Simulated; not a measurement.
# Calculated records

```json
{"subject": "A hypothetical structure for InMoS4", "lattice_ang": [[4.1449, -4.3485, -0.0], [4.1449, 4.3485, 0.0], [0.0, 0.0, 3.6794]], "atoms": [["In", 0.5, 0.5, 0.0], ["Mo", 1.0, 0.0, 0.5], ["S", 0.1814, 0.8186, 0.0], ["S", 0.8186, 0.1814, 1.0], ["S", 0.712, 0.712, 0.5], ["S", 0.288, 0.288, 0.5]], "method": "DFT, PBE, plane-wave PAW, files of the set soft_1, scalar-relativistic, no spin, cell and ions relaxed at zero pressure; PAW set soft_1", "program": "unnamed code", "settings": "cutoff 420 eV, 5×5×8 k-mesh, Fermi-Dirac occupations, smearing width 0.05 eV, PAW set soft 1", "cost": "1 run, 20 s in all on 4 threads of Intel Xeon Platinum 8488C (Sapphire Rapids), shared host (the runs of this entry)", "notes": "This run has no spin polarisation although its electron count is odd. The runs have no spin, and magnetism wasn’t tested.", "results": {"space_group_relaxed": "Cmmm", "conventional_cell": "a = 8.290, b = 8.697, c = 3.679 Å; α = 90.0°, β = 90.0°, γ = 90.0°", "volume_per_atom": "22.11 Å³ (guess 19.13)"}}
```

[Logs are printed without paths, hosts, clocks, repeated set-up lines and the standing remarks that a program may print on its own settings, such as how far it seeks lower states.]

[Hosts, paths, dates, database ids (printed as entryN), source tags and the programs' standing remarks are cut or masked in the printed files.]
